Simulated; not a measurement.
# In2S3 (alpha (ferroelectric) quintuple layer): band gap by G0W0 on PBE

How far does one-shot GW move the PBE gap of In2S3 (alpha (ferroelectric) quintuple layer)?

Method: PBE, then G0W0 on it, plane waves, PAW.

## Step 1: The starting structure

The cell holds 5 atoms: 3 S and 2 In. Cell: a = 3.930 Å, b = 3.930 Å, c = 40.800 Å, α = 90.0°, β = 90.0°, γ = 120.0°. Vacuum lies along c.

The start is a generated structure, not a measured one. The default PAW set here is soft_2. Its files were made with PBE. The Coulomb interaction is cut off across the vacuum.

## Step 2: Relaxing the structure

A relaxation at this level of theory: leftover forces would pass straight into the levels.

This step: DFT, PBE, plane waves, PAW.

Contents of input.yaml:

```yaml
crystal:
  lattice:
    - [3.93, 0.0, 0.0]
    - [-1.965, 3.4034798369, 0.0]
    - [0.0, 0.0, 40.8]
  atoms:
    - { symbol: S, position: [0.0, 0.0, 0.5833333333] }
    - { symbol: In, position: [0.3333333333, 0.6666666667, 0.5526960784] }
    - { symbol: S, position: [0.3333333333, 0.6666666667, 0.4901960784] }
    - { symbol: In, position: [0.6666666667, 0.3333333333, 0.4485294118] }
    - { symbol: S, position: [0.0, 0.0, 0.4166666667] }
  periodic: [true, true, false]
kpoints:
  mp_grid: { grid: [6, 6, 1] }
hamiltonian:
  xc: pbe
scf:
  occupations: { method: fermi_dirac, width: 0.02 }
relax:
  f_tol: 0.01
  max_steps: 100
  cell: {}
```

Command:

```console
dft run input.yaml --threads 8 --pin off --max-ram 17510MiB --backend cpu --events-out ev --progress --plain --runs-dir out
```

Numbers of over 12 decimals in the logs are rounded to 6 here.

Output:

```text
Engine: dft, x86_64-unknown-linux-gnu
Pseudopotentials: kind: paw
Pseudopotential: S, paw, valence charge 6, recommended cutoff 420 eV (normal), S.paw
Pseudopotential: In, paw, valence charge 13, recommended cutoff 420 eV (normal), In.paw
Functional definition: PBE
  parameter kappa = 0.804
  parameter beta = 0.066725
  exchange = pbe_x(kappa = kappa, mu = beta*pi^2/3)
  correlation = pbe_c(beta = beta)
Crystal: 5 atoms, lattice volume = 545.728 Å³
Basis set: ecut = 420 eV, 10769 PW (Γ), exchange–correlation on 54×54×576 points (8 copies of the dense FFT grid, shifted against one another)
Bands: 27, of which v1, the nominal top of the filled ones, is band 22 counted from 1 (21 counted from 0)
Symmetry: 6 space group operations
Space group: P3m1 (ITA 156), of the structure as read, at distance tolerance 8.2e-5 Å
k-points: 7 of 36 (time reversal used)
Non-local potential: S, projectors of the file, l = 0: 2, l = 1: 2, l = 2: 2
Non-local potential: In, projectors of the file, l = 0: 2, l = 1: 2, l = 2: 2, l = 3: 2
PAW form: soft (Blöchl's): semilocal exchange-correlation on the pseudo side does not see the compensation charge
PAW one-centre angular grid: S, 110 points (default); XC on 64 Gauss nodes
PAW one-centre angular grid: In, 590 points (default); XC on 64 Gauss nodes
Initial density: superposition of atomic densities (neutral atoms: chi_scale 0, normalization atom), corrected by the library's trained network
Initial wavefunctions: pseudopotential atomic-orbital guess
Functional: x = pbe(κ = 0.804, μ = 0.219515), c = pbe(β = 0.066725)
SCF iter   1: F=—  HF=-13904.399161 eV  |F-HF|=—  |Δ(HF+E_count)|=         —  Δρ=6.08e-4  dr2=2.18e-2  ethr=1.77e-3  ⟨swp⟩=14.3  Hψ=1406  notcnv=0
preconditioner: auto → Resta (q_TF=auto, 1.793 Å⁻¹)  ε∞=1.7  [insulator: Δε(μ)=0.942 eV  Ē_g=12.695 eV  σ=0.020 eV  W_gap=1.00  n_scr=22 (ndim 8)  ℏωp=10.5 eV  f_vac=0.744  D(μ)=0.00/eV (n_scr^D=0)  ε∞_Penn≈1.7  vacuum switching on, ρ_ref=1.2e-2 e/Å³]
SCF iter   2: F=—  HF=-13904.407485 eV  |F-HF|=—  |Δ(HF+E_count)|=   8.32e-3  Δρ=1.22e-3  dr2=1.19e-1  ethr=4.95e-5  ⟨swp⟩=5.3  Hψ=508  notcnv=0  defer=6
SCF iter   3: F=—  HF=-13904.397465 eV  |F-HF|=—  |Δ(HF+E_count)|=   1.00e-2  Δρ=2.45e-4  dr2=1.09e-3  ethr=4.95e-5  ⟨swp⟩=3.7  Hψ=278  notcnv=0  defer=6
SCF iter   4: F=—  HF=-13904.397824 eV  |F-HF|=—  |Δ(HF+E_count)|=   3.59e-4  Δρ=1.17e-4  dr2=2.43e-4  ethr=2.47e-6  ⟨swp⟩=2.7  Hψ=431  notcnv=0  defer=6
SCF iter   5: F=—  HF=-13904.397878 eV  |F-HF|=—  |Δ(HF+E_count)|=   5.38e-5  Δρ=6.15e-5  dr2=3.92e-5  ethr=5.53e-7  ⟨swp⟩=2.9  Hψ=347  notcnv=0  defer=6
SCF iter   6: F=—  HF=-13904.398050 eV  |F-HF|=—  |Δ(HF+E_count)|=   1.72e-4  Δρ=2.45e-5  dr2=3.34e-6  ethr=8.92e-8  ⟨swp⟩=2.7  Hψ=351  notcnv=0  defer=6
SCF iter   7: F=—  HF=-13904.398055 eV  |F-HF|=—  |Δ(HF+E_count)|=   4.91e-6  Δρ=7.79e-6  dr2=4.02e-7  ethr=7.59e-9  ⟨swp⟩=2.9  Hψ=369  notcnv=0  defer=6
SCF iter   8: F=-13904.398055 eV  HF=-13904.398055 eV  |F-HF|=4.25e-8  |Δ(HF+E_count)|=   5.64e-7  Δρ=2.58e-6  dr2=6.10e-8  ethr=2.27e-10  ⟨swp⟩=6.6  Hψ=870  notcnv=0
SCF 1 converged in 8 iterations: F = -13904.398055 eV  dr2 = 6.10e-8
  greatest PAW one-centre occupation: 0.985 electrons in one spin orbital (limit 2), on the In atom at site 3 (counted from 0), in its partial waves of l = 2
relax step   1: F+E_penalty+E_count = -13904.39805527 eV  Δ(F+E_penalty+E_count) = +0.000e0 eV  max|allowed force component| = 6.876e-1 eV/Å  Δτ_max = 0.0000 Å  P = -1.758 N/m  Ω = 545.728 Å³  fix = [c, alpha, beta]  reactions: c +0.000 N/m  (8 SCF iters, dr2 threshold 1.00e-7 eV, accepted)
[...]
relax step   2: F+E_penalty+E_count = -13904.57182164 eV  Δ(F+E_penalty+E_count) = -1.738e-1 eV  max|allowed force component| = 1.323e-1 eV/Å  Δτ_max = 0.1947 Å  P = +0.167 N/m  Ω = 543.583 Å³  energy of the carried Pulay correction = +8.943e-5 eV  fix = [c, alpha, beta]  reactions: c +0.000 N/m  (8 SCF iters, dr2 threshold 5.00e-7 eV, accepted)
[...]
relax step   3: F+E_penalty+E_count = -13904.57402638 eV  Δ(F+E_penalty+E_count) = -2.205e-3 eV  max|allowed force component| = 2.146e-2 eV/Å  Δτ_max = 0.0224 Å  P = +0.115 N/m  Ω = 544.632 Å³  energy of the carried Pulay correction = +4.564e-5 eV  fix = [c, alpha, beta]  reactions: c +0.000 N/m  (6 SCF iters, dr2 threshold 5.00e-7 eV, accepted)
[...]
relax step   4: F+E_penalty+E_count = -13904.57411371 eV  Δ(F+E_penalty+E_count) = -8.732e-5 eV  max|allowed force component| = 4.028e-3 eV/Å  Δτ_max = 0.0028 Å  P = +0.030 N/m  Ω = 545.195 Å³  energy of the carried Pulay correction = +2.216e-5 eV  fix = [c, alpha, beta]  reactions: c +0.000 N/m  (6 SCF iters, dr2 threshold 2.88e-8 eV, accepted)
[...]
relax step   5: F+E_penalty+E_count = -13904.57409333 eV  Δ(F+E_penalty+E_count) = +2.038e-5 eV  max|allowed force component| = 4.019e-3 eV/Å  Δτ_max = 0.0000 Å  P = +0.032 N/m  Ω = 545.195 Å³  fix = [c, alpha, beta]  reactions: c +0.000 N/m  stress off target by 3.23e-2 N/m on what of the cell is left free  SCF on the basis re-selected at this cell (its energy is not comparable with the rows above)  (7 SCF iters)
basis re-selected at this cell: Δ(F+E_penalty+E_count) = +2.038e-5 eV, ΔP = +0.002 N/m vs the last step (what re-selecting the basis moved, of the pressure what is left beyond the Pulay correction that the steps carried, after the strain that the cell walked since its last selection, with what the two solves' SCF thresholds leave and, on support functions, any second-order correction that the steps lacked; it is no m [...]
SCF converged after 7 iterations
Free energy (F): -13904.574093 eV
Harris-Foulkes:  -13904.574093 eV  (|F-HF|=1.35e-10)
Internal energy: -13904.574093 eV  (E = F + TS)
E sigma→0 (E₀):  -13904.574093 eV
Fermi energy:    -5.735615 eV
--- Per-component energies (eV) ---
  E_band       = -667.665032
  E_kinetic    = 803.994758
  E_local      = -101404.520954  (includes V_loc(G=0)·N_el)
  E_nonlocal   = 823.069754
  E_hartree    = 50097.830281
  E_xc         = -718.751696
  E_vxc        = -456.921711  (∫ρ·V_xc dr)
  E_paw        = -10115.625960  (= ΣΔE_a)
  E_vpaw       = -628.947111  (= ΣTr[D̂ρ^β])
  E_aug_tail   = 0.000057  (compensation charges beyond the density's cutoff)
  E_ewald      = 46609.429668
  E_smearing   = -0.000000  (= −TS)
  E_closure    = -0.000000  (closes the sum)
  Σ components = -13904.574093   (vs F -13904.574093, Δ=0.00e0)
--- Forces (eV/Å), atoms counted from 1 ---
  atom   1  S     -0.00000000    -0.00000000    -0.00049370
  atom   2  In     0.00000000     0.00000000     0.00264951
  atom   3  S      0.00000000    -0.00000000    -0.00401932
  atom   4  In     0.00000000    -0.00000000    -0.00035763
  atom   5  S      0.00000000     0.00000000     0.00221941
  max |Σ_I F_I| component: 1.73e-6 eV/Å
--- 2D stress c σ (N/m, compression-positive) ---
        0.032269       0.000000      -0.000000
       -0.000000       0.032269      -0.000000
       -0.000000      -0.000000       0.000000
  P = ½ c Tr σ = 0.0323 N/m
--- Relaxed structure (4 steps of the walk, 4 accepted, 1 SCFs on fresh bases) ---
  F+E_penalty+E_count = -13904.57409333 eV   max|allowed force component| = 4.019e-3 eV/Å   (the final SCF, on the basis selected at the relaxed cell)
  cell:  # Å, volume = 545.1954 Å³
    - [3.928083, -1.418688801045626e-19, 0]
    - [-1.964042, 3.401820, 0]
    - [0, 0, 40.8]
  atoms:
    - { symbol: S, position: [-1.4802973661453336e-17, -3.330669073907781e-17, 0.578046] }
    - { symbol: In, position: [0.333333, 0.666667, 0.549977] }
    - { symbol: S, position: [0.333333, 0.666667, 0.490900] }
    - { symbol: In, position: [0.666667, 0.333333, 0.451019] }
    - { symbol: S, position: [-1.4802973661453336e-17, -3.33066907390778e-17, 0.421480] }
```

The job ended after 5 s (8 threads of Intel Xeon 6975P-C (Granite Rapids), shared host; peak memory 0.95 GiB).

Relaxation path:

| step | energy less that of the first step (eV) | largest force component (eV/Å) | volume (Å³) |
| --- | --- | --- | --- |
| 1 | 0.0000 | 0.6876 | 545.73 |
| 2 | -0.1738 | 0.1323 | 543.58 |
| 3 | -0.1760 | 0.0215 | 544.63 |
| 4 | -0.1761 | 0.0040 | 545.20 |
| 5* | -0.1760 | 0.0040 | 545.20 |

Relaxation steps marked * repeat the geometry before them on a plane-wave basis chosen anew for their cell, so energy and pressure can jump there.

The run keeps the 6 symmetry operations that it works with, so distortions that break them were not tested.

| cell as run | before | after | change |
| --- | --- | --- | --- |
| a (Å) | 3.930 | 3.928 | -0.0 % |
| b (Å) | 3.930 | 3.928 | -0.0 % |

The atoms that moved most (Å, along periodic axes as changes of fractional coordinates times the final cell, across vacuum about the mean position):

| atom | dx | dy | dz | length |
| --- | --- | --- | --- | --- |
| S1 | 0.000 | 0.000 | -0.216 | 0.216 |
| S5 | 0.000 | 0.000 | 0.196 | 0.196 |
| In2 | 0.000 | 0.000 | -0.111 | 0.111 |
| In4 | 0.000 | 0.000 | 0.102 | 0.102 |
| S3 | 0.000 | 0.000 | 0.029 | 0.029 |

Final coordinates:

```xyz
5
Lattice="3.9281 0.0000 0.0000 -1.9640 3.4018 0.0000 0.0000 0.0000 40.8000" Properties=species:S:1:pos:R:3
S     0.0000    0.0000   23.5843
In    0.0000    2.2679   22.4391
S     0.0000    2.2679   20.0287
In    1.9640    1.1339   18.4016
S     0.0000    0.0000   17.1964
```

## Step 3: Bands along the symmetry lines

Levels along a band path, at the cheap level, show where the edges lie and whether the meshes to come will hold them.

The cell differs from the one that the last finished run ended in (c 40.800 → 36.000 Å).

Contents of input.yaml:

```yaml
crystal:
  lattice:
    - [3.9280832381, 0.0, 0.0]
    - [-1.9640416191, 3.4018198724, 0.0]
    - [0.0, 0.0, 36.0]
  atoms:
    - { symbol: S, position: [0.0, 0.0, 0.5887208904] }
    - { symbol: In, position: [0.3333333333, 0.6666666667, 0.5569093653] }
    - { symbol: S, position: [0.3333333333, 0.6666666667, 0.489955579] }
    - { symbol: In, position: [0.6666666667, 0.3333333333, 0.4447571059] }
    - { symbol: S, position: [0.0, 0.0, 0.4112791096] }
  periodic: [true, true, false]
kpoints:
  mp_grid: { grid: [6, 6, 1] }
  band_path:
    path:
      - [0, 0, 0]
      - [0.5, 0, 0]
      - [0.3333333333333, 0.3333333333333, 0]
      - [0, 0, 0]
    npoints: 10
hamiltonian:
  xc: pbe
scf:
  occupations: { method: fermi_dirac, width: 0.02 }
  n_extra_bands: 5
output:
  eigenvalues: true
  forces: true
  stress: true
  write_density: true
  write_potential: true
  elf: true
  volumetric_format: npy
```

Output:

```text
[...]
Crystal: 5 atoms, lattice volume = 481.055 Å³
Basis set: ecut = 420 eV, 9529 PW (Γ), exchange–correlation on 54×54×486 points (8 copies of the dense FFT grid, shifted against one another)
Bands: 27, of which v1, the nominal top of the filled ones, is band 22 counted from 1 (21 counted from 0)
Symmetry: 6 space group operations
[...]
k-points: 7 of 36 (time reversal used)
[...]
SCF iter   1: F=—  HF=-13904.573551 eV  |F-HF|=—  |Δ(HF+E_count)|=         —  Δρ=6.54e-4  dr2=6.42e-3  ethr=1.77e-3  ⟨swp⟩=13.4  Hψ=1386  notcnv=0
[...]
SCF iter   8: F=-13904.574077 eV  HF=-13904.574077 eV  |F-HF|=1.37e-8  |Δ(HF+E_count)|=   1.37e-7  Δρ=2.61e-6  dr2=4.44e-8  ethr=2.27e-10  ⟨swp⟩=23.6  Hψ=2142  notcnv=0
SCF 1 converged in 8 iterations: F = -13904.574077 eV  dr2 = 4.44e-8
[...]
NSCF: frozen V_eff on 31 k-points
SCF converged after 8 iterations
Free energy (F): -13904.574077 eV
[...]
Internal energy: -13904.574077 eV  (E = F + TS)
E sigma→0 (E₀):  -13904.574077 eV
Fermi energy:    -5.735503 eV
[...]
--- Forces (eV/Å), atoms counted from 1 ---
  atom   1  S     -0.00000000    -0.00000000    -0.00053669
  atom   2  In     0.00000000     0.00000000     0.00270285
  atom   3  S     -0.00000000    -0.00000000    -0.00409657
  atom   4  In     0.00000000    -0.00000000    -0.00029362
  atom   5  S      0.00000000     0.00000000     0.00223511
  max |Σ_I F_I| component: 1.11e-5 eV/Å
--- 2D stress c σ (N/m, compression-positive) ---
        0.032335       0.000000       0.000000
        0.000000       0.032335       0.000000
        0.000000       0.000000       0.000000
  P = ½ c Tr σ = 0.0323 N/m
--- Band table (eV; the first three rows and the last of 7) ---
  k-point 0: bands = [... 18 lower, -6.7151, -6.7151, -6.4116, -6.4116, -5.1723, -3.7083, -2.0899 (-2.0899°), -1.1150, ... 1 higher]
  k-point 1: bands = [... 18 lower, -7.2446, -7.1597, -6.7779, -6.3352, -4.3410, -3.0722, -2.0055 (-2.0055°), -1.2303, ... 1 higher]
  k-point 2: bands = [... 18 lower, -7.8755, -7.7443, -6.8060, -6.4055, -4.0616, -3.4858, -2.6836, -0.9172, ... 1 higher]
  k-point 6: bands = [... 18 lower, -8.3576, -8.2989, -7.6718, -6.4845, -3.4069, -3.2730, -1.8683, -0.9536, ... 1 higher]
  ° read free of the cell's end (the report's vacuum.weakly_bound_levels)
```

Run time: 2.8 s. Hardware: 8 threads; peak memory 1.1 GiB.

Numbers from this step:

* filled bands: 22
* gap: 1.163 eV
* valence top at: k = (0.000, 0.167, 0.000)
* conduction bottom at: Γ
* least direct gap: 1.239 eV
* cell height: 36 Å
* thickness between outer atoms: 6.388 Å
* ionisation potential (top face): 5.628 eV
* electron affinity (top face): 4.465 eV

The gap is indirect, with the least direct gap 0.08 eV higher.

Electronic bands along the path, in eV, zero at the top of the highest nominally filled band:

| point | band 19 | band 20 | band 21 | band 22 | band 23 | band 24 | band 25 | band 26 |
| --- | --- | --- | --- | --- | --- | --- | --- | --- |
| Γ | -0.38 | -0.38 | -0.08 | -0.08 | 1.16 | 2.63 | 4.25 | 5.22 |
| halfway | -1.28 | -1.14 | -0.47 | -0.02 | 2.30 | 3.13 | 3.95 | 5.32 |
| M | -1.82 | -1.65 | -0.45 | -0.13 | 2.09 | 2.54 | 3.39 | 5.31 |
| halfway | -2.00 | -1.77 | -0.89 | -0.19 | 2.68 | 2.88 | 4.00 | 5.39 |
| K | -2.02 | -1.96 | -1.34 | -0.15 | 2.93 | 3.06 | 4.47 | 5.38 |
| halfway | -1.93 | -0.85 | -0.60 | -0.29 | 2.63 | 3.32 | 4.29 | 4.95 |
| Γ | -0.38 | -0.38 | -0.08 | -0.08 | 1.16 | 2.63 | 4.25 | 5.22 |

Valence density in the ca plane at fractional y = 0.667, with atoms of In and S within 0.2 Å of it. It is the smooth field of the valence electrons, not physical close to the nuclei.

Values in units of 1e0 e/Å³, 6 rows by 16 columns, each cell a mean:
```
0.0 0.0 0.0 0.0 0.0 0.0 0.1 0.3 0.3 0.1 0.1 0.0 0.1 0.3 0.2 0.0
0.0 0.0 0.0 0.0 0.0 0.0 0.1 0.3 0.3 0.1 0.1 0.1 0.1 0.2 0.1 0.0
0.0 0.0 0.0 0.0 0.0 0.0 0.0 0.1 0.1 0.3 0.6 0.2 0.9 0.4 0.1 0.0
0.0 0.0 0.0 0.0 0.0 0.0 0.0 0.0 0.1 0.6 0.8 0.7 6.4 2.2 0.0 0.0
0.0 0.0 0.0 0.0 0.0 0.0 0.0 0.0 0.1 0.6 0.9 0.5 4.4 1.5 0.1 0.0
0.0 0.0 0.0 0.0 0.0 0.0 0.0 0.1 0.1 0.2 0.4 0.2 0.4 0.3 0.1 0.0
```
Columns run along c (16.0 Å, from fractional 0.21 to 0.65 of the cell), rows up along a (3.9 Å). Atoms in or near the plane, at fractional coordinates: In at (0.56, 0.33), S at (0.49, 0.33).

Electrostatic potential energy in the ca plane at fractional y = 0.667, with atoms of In and S within 0.2 Å of it. With pseudopotentials it is smooth inside the atoms' cores, unlike the true potential.

Ten even steps from '0' (-43 eV) to '9' (1 eV), each cell a mean:
```
99999999999999999999888778899999988888889999
99999999999999999998887778899999999888889999
99999999999999999999888778899999988888889999
99999999999999999999998888888899877778899999
99999999999999999999999988743578741147899999
99999999999999999999999998400047500004789999
99999999999999999999999997202037400003789999
99999999999999999999999998400057510005889999
99999999999999999999999988864688752247899999
99999999999999999999988888888999887778899999
```
Columns run along c (16.0 Å, from fractional 0.21 to 0.65 of the cell; values clipped at the 3rd and 97th percentile), rows up along a (3.9 Å). Atoms in or near the plane, at fractional coordinates: In at (0.56, 0.33), S at (0.49, 0.33).

(Part 1 of 2 ends here.)

[Paths, hosts, dates, memory and timing lines, banners, echoed tables and standing remarks are left out of the program output.]

[Logs are printed without paths, hosts, clocks, repeated set-up lines and the standing remarks that a program may print on its own settings, such as how far it seeks lower states.]

[Runs of the session that timed out or met a known fault of the program may be left out.]

[Cells called generated may have been cut or substituted from an entry of the Crystallography Open Database or the Materials Project.]

[Hosts, paths, dates, database ids (printed as entryN), source tags and the programs' standing remarks are cut or masked in the printed files.]
